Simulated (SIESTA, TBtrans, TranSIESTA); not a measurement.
## Zr chain with one bond drawn out by 0.3 Å: electron transport, first of a series

How does the conductance change along a series of junctions, the first being Zr chain with one bond drawn out by 0.3 Å? The current runs along the third cell vector; the first and last atoms are layers of the leads.

Program: SIESTA 5.4.2, TranSIESTA 5.4.2 and TBtrans 5.4.2. Level of theory: PBEsol, numerical atomic orbitals (DZP), PseudoDojo norm-conserving files converted to PSML; Green functions with half-infinite leads, in the first sound run; inputs show where later runs differ. Results are calculated unless marked as measured.

## 1. The starting structure

The cell holds 10 atoms: 10 Zr. Cell: a = 9.000 Å, b = 9.000 Å, c = 26.300 Å, α = 90.0°, β = 90.0°, γ = 90.0°. Regions: left electrode layer, 3 atoms (3 Zr); scattering region, 4 atoms (4 Zr); right electrode layer, 3 atoms (3 Zr). Vacuum lies along a and b. The structure's axis is c.

Coordinates:

```xyz
10
Lattice="9.0000 0.0000 0.0000 0.0000 9.0000 0.0000 0.0000 0.0000 26.3000" Properties=species:S:1:pos:R:3
Zr    4.5000    4.5000    1.3000
Zr    4.5000    4.5000    3.9000
Zr    4.5000    4.5000    6.5000
Zr    4.5000    4.5000    9.1000
Zr    4.5000    4.5000   11.7000
Zr    4.5000    4.5000   14.6000
Zr    4.5000    4.5000   17.2000
Zr    4.5000    4.5000   19.8000
Zr    4.5000    4.5000   22.4000
Zr    4.5000    4.5000   25.0000
```

## 2. The electrode

First the electrode alone: a periodic run of one principal layer, saved for the self-energies. Its Fermi level is the reference for all that follows.

Input file ELEC.fdf:

```
SystemLabel ELEC
NumberOfAtoms 3
NumberOfSpecies 1
%block ChemicalSpeciesLabel
  1 40 Zr
%endblock ChemicalSpeciesLabel
LatticeConstant 1.0 Ang
%block LatticeVectors
  9.000000 0.000000 0.000000
  0.000000 9.000000 0.000000
  0.000000 0.000000 7.800000
%endblock LatticeVectors
AtomicCoordinatesFormat Ang
%block AtomicCoordinatesAndAtomicSpecies
  4.500000 4.500000 1.300000 1
  4.500000 4.500000 3.900000 1
  4.500000 4.500000 6.500000 1
%endblock AtomicCoordinatesAndAtomicSpecies
XC.Functional GGA
XC.Authors PBEsol
PAO.BasisSize DZP
PAO.EnergyShift 0.01 Ry
PAO.SplitNorm 0.15
Mesh.Cutoff 300 Ry
ElectronicTemperature 300 K
Spin non-polarized
MaxSCFIterations 200
SCF.MustConverge true
SCF.DM.Tolerance 0.0001
SCF.H.Tolerance 0.001 eV
SCF.Mixer.Method Pulay
SCF.Mixer.Weight 0.1
SCF.Mixer.History 10
WriteMullikenPop 1
%block kgrid.MonkhorstPack
  1 0 0 0.0
  0 1 0 0.0
  0 0 40 0.0
%endblock kgrid.MonkhorstPack
Diag.ParallelOverK true
TS.HS.Save true
TS.DE.Save true
```

Run with:

```
$ OMP_NUM_THREADS=1 mpirun -n 4 siesta ELEC.fdf > s0.lead.out
```

Output:

```text
[set-up: chosen lines alone; mixer, timer, moment and ruler lines and repeats of a warning are left out throughout]
                           *  WELCOME TO SIESTA  *
reinit: Reading from file ELEC.fdf
reinit: System Label: ELEC
Semicore shell(s) with  8 electrons included in the valence for Zr
%block PAO.Basis                 # Define Basis set
# WARNING: This information might be incomplete!
Zr                    5                    # Species label, number of l-shells
 n=4   0   1                         # n, l, Nzeta
   3.170
   1.000
 n=5   0   2                         # n, l, Nzeta
   7.827      5.919
   1.000      1.000
 n=4   1   1                         # n, l, Nzeta
   3.640
   1.000
 n=5   1   1                         # n, l, Nzeta
   7.827
   1.000
 n=4   2   2                         # n, l, Nzeta
   6.192      4.347
   1.000      1.000
%endblock PAO.Basis
siesta: System type = chain
initatomlists: Number of atoms, orbitals, and projectors:      3    57    54
redata: Spin configuration                          = none
redata: Mesh Cutoff                                 =   300.0000 Ry
redata: Max. number of SCF Iter                     =      200
Total number of electrons:    36.000000
siesta: k-grid: Number of k-points = 21
Attempting to read DM from file... Failed...
InitMesh: MESH = 96 x 96 x 90 = 829440
InitMesh: Mesh cutoff (required, used) =   300.000   314.456 Ry
[...]
iscf     Eharris(eV)        E_KS(eV)     FreeEng(eV)     dDmax    Ef(eV) dHmax(eV)
   scf:    1    -4105.136656    -4114.229860    -4114.237913  0.944623 -3.340057  2.141953
   scf:    2    -4114.495323    -4114.365264    -4114.373417  0.045357 -3.222159  1.718346
   scf:    3    -4114.938519    -4114.701891    -4114.720163  0.171831 -2.776132  0.692375
   scf:    4    -4114.802557    -4114.767748    -4114.801073  0.086067 -2.996679  0.540167
   scf:    5    -4114.749039    -4114.772970    -4114.812368  0.061168 -2.869849  0.207385
   scf:    6    -4114.763637    -4114.769084    -4114.808929  0.025250 -2.937360  0.235741
   scf:    7    -4114.796941    -4114.786948    -4114.822920  0.049276 -2.836038  0.053475
   scf:    8    -4114.786924    -4114.786939    -4114.822975  0.001510 -2.840304  0.040046
   scf:    9    -4114.786717    -4114.786904    -4114.823410  0.007075 -2.853915  0.001764
mix: Pulay -- inversion failed, > SVD [rank/size] 5 / 8
   scf:   10    -4114.786885    -4114.786895    -4114.823411  0.000159 -2.854314  0.001010
   scf:   11    -4114.786893    -4114.786894    -4114.823411  0.000020 -2.854332  0.000934
SCF Convergence by DM+H criterion
max |DM_out - DM_in|         :     0.0000195153
max |H_out - H_in|      (eV) :     0.0009341682
SCF cycle converged after 11 iterations
[...]
siesta: E_KS(eV) =            -4114.7869
[...]
Max    0.000000    constrained
[...]
siesta: Final energy (eV):
siesta:  Band Struct. =    -901.686026
siesta:       Kinetic =    1194.665482
siesta:       Hartree =    2708.924966
siesta:         Edftu =       0.000000
siesta:       Eso     =       0.000000
siesta:    Ext. field =       0.000000
siesta:         Exch. =    -744.467962
siesta:         Corr. =     -62.106870
siesta:     Bulk bias =       0.000000
siesta:   Exch.-corr. =    -806.574833
siesta:  Ion-electron =   -6845.989234
siesta:       Ion-ion =    -365.813275
siesta:       Ekinion =       0.000000
siesta: D3 dispersion =       0.000000
siesta:         Total =   -4114.786894
siesta:         Fermi =      -2.854332
[...]
WARNING: BASIS_ENTHALPY and BASIS_HARRIS_ENTHALPY files are deprecated. They will be removed in future releases.
[...]
Mulliken Atomic Populations:
Atom #   charge [q] valence [e]  Species
     1     0.000000   12.000000  Zr
     2    -0.000000   12.000000  Zr
     3    -0.000000   12.000000  Zr
--------------------
 Total     0.000000
[...]
Job completed
Job completed
```

Elapsed: 3.9 s, on 4 MPI ranks of Arm Neoverse V2, shared host; peak memory 0.74 GiB.

This step gave:

* free energy: -4114.8234 eV
* Fermi energy: -2.854 eV
* orbitals: 57
* largest coupling past the next principal layer: 0 eV

SIESTA lists orbital radii in bohr. The longest on the lead's atoms, 7.83 bohr, is 4.14 Å, so two such orbitals overlap up to 8.28 Å; the nearest atoms of layers two apart are 10.40 Å apart. The projectors of the pseudopotentials let the Hamiltonian reach a little farther than the overlap.

The open system couples each principal layer to its neighbours alone. The stored Hamiltonian has no element past the next layer.

## 3. The junction at zero bias, case stretch 0.3 Å

This step: PBEsol, numerical atomic orbitals (DZP), PseudoDojo norm-conserving files converted to PSML; open system by non-equilibrium Green functions (TranSIESTA 5.4.2).

The scattering region is made self-consistent with the leads attached; the density comes from a contour in the complex plane, and the charge is free to flow in or out.

Input file DEV.fdf:

```
SystemLabel DEV
NumberOfAtoms 10
NumberOfSpecies 1
%block ChemicalSpeciesLabel
  1 40 Zr
%endblock ChemicalSpeciesLabel
LatticeConstant 1.0 Ang
%block LatticeVectors
  9.000000 0.000000 0.000000
  0.000000 9.000000 0.000000
  0.000000 0.000000 26.300000
%endblock LatticeVectors
AtomicCoordinatesFormat Ang
%block AtomicCoordinatesAndAtomicSpecies
  4.500000 4.500000 1.300000 1
  4.500000 4.500000 3.900000 1
  4.500000 4.500000 6.500000 1
  4.500000 4.500000 9.100000 1
  4.500000 4.500000 11.700000 1
  4.500000 4.500000 14.600000 1
  4.500000 4.500000 17.200000 1
  4.500000 4.500000 19.800000 1
  4.500000 4.500000 22.400000 1
  4.500000 4.500000 25.000000 1
%endblock AtomicCoordinatesAndAtomicSpecies
XC.Functional GGA
XC.Authors PBEsol
PAO.BasisSize DZP
PAO.EnergyShift 0.01 Ry
PAO.SplitNorm 0.15
Mesh.Cutoff 300 Ry
ElectronicTemperature 300 K
Spin non-polarized
MaxSCFIterations 200
SCF.MustConverge true
SCF.DM.Tolerance 0.002
SCF.H.Tolerance 0.03 eV
TS.SCF.DM.Tolerance 0.0001
TS.SCF.H.Tolerance 2.205e-04 Ry
SCF.Mixer.Method Pulay
SCF.Mixer.Weight 0.1
SCF.Mixer.History 10
WriteMullikenPop 1
%block kgrid.MonkhorstPack
  1 0 0 0.0
  0 1 0 0.0
  0 0 6 0.0
%endblock kgrid.MonkhorstPack
%block TS.Elecs
  Left
  Right
%endblock TS.Elecs
%block TS.Elec.Left
  HS ELEC.TSHS
  DM-init bulk
  chemical-potential Left
  semi-inf-direction -A3
  electrode-position 1
  bulk true
  Eta 0.0001 eV
  Out-of-core true
  tbt.Out-of-core false
%endblock TS.Elec.Left
%block TS.Elec.Right
  HS ELEC.TSHS
  DM-init bulk
  chemical-potential Right
  semi-inf-direction +A3
  electrode-position end -1
  bulk true
  Eta 0.0001 eV
  Out-of-core true
  tbt.Out-of-core false
%endblock TS.Elec.Right
%block TS.ChemPots
  Left
  Right
%endblock TS.ChemPots
%block TS.ChemPot.Left
  mu V/2
  contour.eq
    begin
      C-Left
      T-Left
    end
%endblock TS.ChemPot.Left
%block TS.Contour.C-Left
  part circle
  from -70.0 eV + V/2 to -10 kT + V/2
  points 40
  method g-legendre
%endblock TS.Contour.C-Left
%block TS.Contour.T-Left
  part tail
  from prev to inf
  points 10
  method g-fermi
%endblock TS.Contour.T-Left
%block TS.ChemPot.Right
  mu -V/2
  contour.eq
    begin
      C-Right
      T-Right
    end
%endblock TS.ChemPot.Right
%block TS.Contour.C-Right
  part circle
  from -70.0 eV - V/2 to -10 kT - V/2
  points 40
  method g-legendre
%endblock TS.Contour.C-Right
%block TS.Contour.T-Right
  part tail
  from prev to inf
  points 10
  method g-fermi
%endblock TS.Contour.T-Right
TS.Elecs.Neglect.Principal true
TS.Contours.Eq.Pole 2.5 eV
%block TS.Contours.nEq
  neq
%endblock TS.Contours.nEq
%block TS.Contour.nEq.neq
  part line
  from -|V|/2 - 5 kT to |V|/2 + 5 kT
  delta 0.02 eV
  method mid-rule
%endblock TS.Contour.nEq.neq
SaveElectrostaticPotential true
DM.UseSaveDM true
SolutionMethod transiesta
TS.Voltage 0 eV
TS.SCF.dQ.Converge false
TS.Contours.nEq.Eta 0.005 eV
```

Run with:

```
$ OMP_NUM_THREADS=1 mpirun -n 4 siesta DEV.fdf > s0.scf0.out
```

Output:

```text
[set-up: chosen lines alone; mixer, timer, moment and ruler lines and repeats of a warning are left out throughout]
                           *  WELCOME TO SIESTA  *
reinit: Reading from file DEV.fdf
reinit: System Label: DEV
Semicore shell(s) with  8 electrons included in the valence for Zr
# WARNING: This information might be incomplete!
siesta: System type = chain
initatomlists: Number of atoms, orbitals, and projectors:     10   190   180
redata: Spin configuration                          = none
redata: Mesh Cutoff                                 =   300.0000 Ry
redata: Max. number of SCF Iter                     =      200
Total number of electrons:   120.000000
siesta: k-grid: Number of k-points = 4
ts: Voltage                                         =    0.0000 Volts
ts: Electronic temperature                          =  300.000000 K
ts: Solution method                                 =    BTD
ts:           >> Electrodes <<
ts: >> Left
ts:   Semi-infinite direction for electrode         = negative wrt. E3
ts:   Chemical shift                                =    0.000000 eV
ts:   Electronic temperature                        =  300.000000 K
ts:   Bulk H, S in electrode region                 =    T
ts: >> Right
ts:   Semi-infinite direction for electrode         = positive wrt. E3
ts:   Chemical shift                                =    0.000000 eV
ts:   Electronic temperature                        =  300.000000 K
ts:   Bulk H, S in electrode region                 =    T
ts:            >> Residual contour <<
ts:    Number of poles                              =   16
ts:          >> Equilibrium contour <<
 Left principal cell is perfect!
 Right principal cell is perfect!
Attempting to read DM, EDM from TSDE file... Failed...
Attempting to read DM from file... Failed...
transiesta: Initialization run using siesta
InitMesh: MESH = 96 x 96 x 288 = 2654208
InitMesh: Mesh cutoff (required, used) =   300.000   314.456 Ry
[...]
iscf     Eharris(eV)        E_KS(eV)     FreeEng(eV)     dDmax    Ef(eV) dHmax(eV)
   scf:    1   -13682.012366   -13712.558177   -13712.587009  0.957155 -3.296342  5.499501
   scf:    2   -13705.292105   -13711.936716   -13711.960756  0.186467 -3.336755  9.499096
   scf:    3   -13715.248202   -13714.188654   -13714.212333  0.047223 -3.231777  3.474115
   scf:    4   -13715.059081   -13714.695794   -13714.720697  0.057849 -3.130306  1.452478
   scf:    5   -13715.619485   -13715.292220   -13715.346627  0.128497 -2.936693  2.044369
   scf:    6   -13715.595156   -13715.464790   -13715.542011  0.025361 -2.961881  0.914246
   scf:    7   -13714.924867   -13715.343517   -13715.466802  0.121584 -3.025059  2.904398
   scf:    8   -13713.604452   -13715.145753   -13715.268841  0.081969 -3.063431  3.375642
   scf:    9   -13714.550333   -13715.435151   -13715.557092  0.062063 -3.048360  2.221431
   scf:   10   -13714.749035   -13715.431754   -13715.553974  0.060925 -3.117842  2.313847
   scf:   11   -13715.455180   -13715.587979   -13715.712613  0.052107 -3.074733  0.700277
   scf:   12   -13715.610624   -13715.601088   -13715.725831  0.009794 -3.071394  0.385819
   scf:   13   -13715.596707   -13715.599142   -13715.723774  0.002901 -3.066379  0.467714
   scf:   14   -13715.606175   -13715.605100   -13715.729880  0.005374 -3.058011  0.187592
   scf:   15   -13715.607975   -13715.606826   -13715.731407  0.004917 -3.054648  0.109876
   scf:   16   -13715.604198   -13715.606373   -13715.731069  0.003773 -3.055622  0.100484
   scf:   17   -13715.607400   -13715.607277   -13715.731854  0.003153 -3.057248  0.008625
   scf:   18   -13715.607287   -13715.607285   -13715.731866  0.000482 -3.056638  0.001403
SCF Convergence by DM+H criterion
max |DM_out - DM_in|         :     0.0004822820
max |H_out - H_in|      (eV) :     0.0014027476
SCF cycle converged after 18 iterations
[...]
*  WELCOME TO TRANSIESTA  *
[...]
transiesta: Initializing bulk DM in electrodes.
[...]
transiesta: Charge distribution, target =    120.00000
Total charge                  [Q]  :    119.97597
Device                        [D]  :     47.06053
Left                          [E1] :    35.02542
Left                 / device [C1] :     0.94501
Right                         [E2] :    35.02542
Right                / device [C2] :     0.94501
Other                         [O]  :      0.97458
Excess charge                [dQ]  : -2.40264E-02
ts-q:         D        E1        C1        E2        C2         dQ
ts-q:    47.142    35.025     0.985    35.025     0.985  0.138E+00
[...]
iscf     Eharris(eV)        E_KS(eV)     FreeEng(eV)     dDmax    Ef(eV) dHmax(eV)
ts-scf:    1   -16940.224478   -16938.517591   -16938.517591  0.038061 -3.056638  0.668461
ts-q:    46.478    35.025     0.878    35.025     0.877 -0.741E+00
ts-scf:    2   -16922.640466   -16931.709919   -16931.709919  0.062104 -3.056638  4.142741
ts-q:    47.113    35.025     0.944    35.025     0.943  0.253E-01
ts-scf:    3   -16940.790747   -16936.599458   -16936.599458  0.063982 -3.056638  0.536378
ts-q:    47.046    35.025     0.951    35.025     0.952 -0.259E-01
ts-scf:    4   -16937.168697   -16936.897238   -16936.897238  0.009372 -3.056638  0.126814
ts-q:    47.074    35.025     0.952    35.025     0.949  0.310E-03
ts-scf:    5   -16937.261646   -16937.077821   -16937.077821  0.004941 -3.056638  0.116602
ts-q:    47.078    35.025     0.950    35.025     0.951  0.402E-02
ts-scf:    6   -16937.227070   -16937.152265   -16937.152265  0.001815 -3.056638  0.119514
ts-q:    47.008    35.025     0.954    35.025     0.954 -0.597E-01
ts-scf:    7   -16937.542618   -16937.362292   -16937.362292  0.007208 -3.056638  0.407189
ts-q:    47.035    35.025     0.953    35.025     0.953 -0.327E-01
ts-scf:    8   -16937.445347   -16937.400881   -16937.400881  0.003393 -3.056638  0.201808
ts-q:    47.085    35.025     0.953    35.025     0.953  0.171E-01
ts-scf:    9   -16937.457376   -16937.427431   -16937.427431  0.007305 -3.056638  0.175506
ts-q:    47.071    35.025     0.953    35.025     0.953  0.383E-02
ts-scf:   10   -16937.394421   -16937.412361   -16937.412361  0.001752 -3.056638  0.074532
ts-q:    47.069    35.025     0.953    35.025     0.953  0.973E-03
ts-scf:   11   -16937.420232   -16937.416586   -16937.416586  0.000611 -3.056638  0.053190
ts-q:    47.067    35.025     0.953    35.025     0.953 -0.626E-03
ts-scf:   12   -16937.410427   -16937.413669   -16937.413669  0.000210 -3.056638  0.041933
ts-q:    47.061    35.025     0.953    35.025     0.953 -0.624E-02
ts-scf:   13   -16937.389663   -16937.402290   -16937.402290  0.000836 -3.056638  0.000204
ts-q:    47.061    35.025     0.953    35.025     0.953 -0.622E-02
ts-scf:   14   -16937.402475   -16937.402381   -16937.402381  0.000006 -3.056638  0.000198
SCF Convergence by DM+H criterion
max |DM_out - DM_in|         :     0.0000061808
max |H_out - H_in|      (eV) :     0.0001981126
     Q(TS) - Q(dev)          :    -0.0062218155
SCF cycle converged after 14 iterations
[...]
siesta: E_KS(eV) =           -13715.9340
[...]
Max    0.909319    constrained
[...]
Max    0.909319    constrained
[...]
transiesta: Charge distribution, target =    120.00000
Total charge                  [Q]  :    119.99378
Device                        [D]  :     47.06144
Left                          [E1] :    35.02542
Left                 / device [C1] :     0.95346
Right                         [E2] :    35.02542
Right                / device [C2] :     0.95346
Other                         [O]  :      0.97458
Excess charge                [dQ]  : -6.22182E-03
[...]
siesta: Final energy (eV):
siesta:  Band Struct. =   -3032.596786
siesta:       Kinetic =    3976.388562
siesta:       Hartree =    8939.130374
siesta:         Edftu =       0.000000
siesta:       Eso     =       0.000000
siesta:    Ext. field =       0.000000
siesta:         Exch. =   -2479.864061
siesta:         Corr. =    -206.794195
siesta:     Bulk bias =       0.000000
siesta:   Exch.-corr. =   -2686.658256
siesta:  Ion-electron =  -22662.393313
siesta:       Ion-ion =   -1282.401412
siesta:       Ekinion =       0.000000
siesta: D3 dispersion =       0.000000
siesta:         Total =  -13715.934044
ts:         E-dN  =       0.000000
ts:     Band Stru =   -1225.199664
ts:       Kinetic =    1597.404779
ts:      Ion-elec =  -23504.877867
ts:         Total =  -16937.402381
siesta:         Fermi =      -3.056638
siesta: Atomic forces (eV/Ang):
siesta:      1    0.000000   -0.000000    0.000046
siesta:      2    0.000000    0.000000    0.040154
siesta:      3   -0.000000   -0.000000   -0.402782
siesta:      4    0.000000    0.000000    0.909317
siesta:      5    0.000000    0.000000   -0.119790
siesta:      6   -0.000000    0.000000    0.119794
siesta:      7    0.000000    0.000000   -0.909319
siesta:      8   -0.000000   -0.000000    0.402784
siesta:      9    0.000000    0.000000   -0.040155
siesta:     10   -0.000000   -0.000000   -0.000048
siesta: ----------------------------------------
siesta:    Tot   -0.000000   -0.000000    0.000000
[...]
WARNING: BASIS_ENTHALPY and BASIS_HARRIS_ENTHALPY files are deprecated. They will be removed in future releases.
[...]
Mulliken Atomic Populations:
Atom #   charge [q] valence [e]  Species
     1     0.000000   12.000000  Zr
     2    -0.000215   12.000215  Zr
     3     0.010774   11.989226  Zr
     4    -0.040414   12.040414  Zr
     5     0.032964   11.967036  Zr
     6     0.032965   11.967035  Zr
     7    -0.040413   12.040413  Zr
     8     0.010775   11.989225  Zr
     9    -0.000215   12.000215  Zr
    10     0.000000   12.000000  Zr
--------------------
 Total     0.006222
[...]
dhscf: Vacuum level (max, mean) =   -0.284871   -0.300829 eV
[...]
Job completed
Job completed
```

The job ended after 25 s (4 MPI ranks; peak memory 1.1 GiB).

Numbers from this step:

* orbitals: 190
* excess charge of the open region: -0.00622 e

The open region is not held to a fixed charge; it ends 0.0062 electron under neutrality, which is small.

(Part 1 of 5 ends here.)

[Logs are printed without paths, hosts, clocks, repeated set-up lines and the standing remarks that a program may print on its own settings, such as how far it seeks lower states.]

[Hosts, paths, dates, database ids (printed as entryN), source tags and the programs' standing remarks are cut or masked in the printed files.]

[The hand estimate by Mott's formula is printed only where it lies within 25 % of the full integral.]
